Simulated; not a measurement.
# PbS(001) slab, 2 layers: heat capacity C_V against temperature, fitted and tested on a withheld row

System: PbS(001) slab, 2 layers, 2 Pb and 2 S in the cell. Cell as run: a = 4.168, b = 4.168, c = 29.740 Å, angles 90.0, 90.0, 90.0°, 4 atoms. From the study “PbS(001) slab, 2 layers: phonons and vibrational spectra”.

Method: DFT PBEsol, scalar-relativistic, plane waves, PAW. Settings shared by all rows: cutoff 420 eV, 8×8×1 k-mesh, 4×4×1 q-mesh, fixed occupations. Values taken over the cell's volume include its vacuum. The program's warnings: phonon interpolation lacks quadrupole term and symmetry narrowed by fft grid. Without the field, the optical modes at Γ span 37 to 268 cm⁻¹. In a sheet or slab the interpolated bending branch near Γ is rough, since the rotational sum rule isn't imposed. Spin-orbit coupling is left out, which can matter for the heavy elements here. The starting cell was built on a prototype and not taken from a measurement. These are harmonic frequencies at zero temperature: anharmonic shifts, linewidths and thermal expansion are left out.

Harmonic thermodynamic functions per atom, from the density of states. Interpolated from a 4×4×1 q mesh.

The table, with one value held back:

```tsv
temperature (K)	heat capacity C_V (J/mol-atom/K)
0	0.00
100	18.64
200	22.87
300	?
400	24.36
500	24.56
600	24.67
700	24.73
800	24.78
900	24.81
1000	24.83
```

**Question.** Choose a law, fit it, and give the withheld heat capacity C_V (temperature = 300 K).

**Law.** At high temperature the harmonic heat capacity approaches 3R as C_V = 3R (1 − Θ²/20T² + b/T⁴), a parabola in 1/T², with Θ the second-moment Debye temperature. Only rows above 0.85 × 3R are used. In symbols, C_V = c0 + c1 w + c2 w², w = 10⁴/T², with heat capacity C_V in J/mol-atom/K.

**Fit.** Least squares on 8 rows gives c0 = 24.9221, c1 = -9.2469 and c2 = 4.1541.

```tsv
temperature (K)	w	computed	fit	computed − fit
200	0.25	22.87	22.870	0.000
400	0.0625	24.36	24.360	0.000
500	0.04	24.56	24.559	0.001
600	0.027778	24.67	24.668	0.002
700	0.020408	24.73	24.735	-0.005
800	0.015625	24.78	24.779	0.001
900	0.012346	24.81	24.809	0.001
1000	0.01	24.83	24.830	0.000
```

The intercept, 24.92, stands against 3R = 24.94 J/(mol K). From the linear term, Θ = √(−20 × 10⁴ c1 / c0) = 272 K.

**Prediction.** At temperature = 300 K, w = 0.11111, so the law predicts 23.946 J/mol-atom/K. The computed value is 23.95 J/mol-atom/K, within one unit of its last digit of the prediction. The row lies between fitted rows, so this is an interpolation. The miss is of the size of the rounding of the printed values.

Cost of the run (DFPT phonons, PBEsol, PbS, 4 atoms, k-mesh 8×8×1, cutoff 420 eV, q-mesh 4×4×1): 13 min of wall time on 8 threads of Arm Neoverse N1, shared host.

[Logs are printed without paths, hosts, clocks, repeated set-up lines and the standing remarks that a program may print on its own settings, such as how far it seeks lower states.]

[Hosts, paths, dates, database ids (printed as entryN), source tags and the programs' standing remarks are cut or masked in the printed files.]
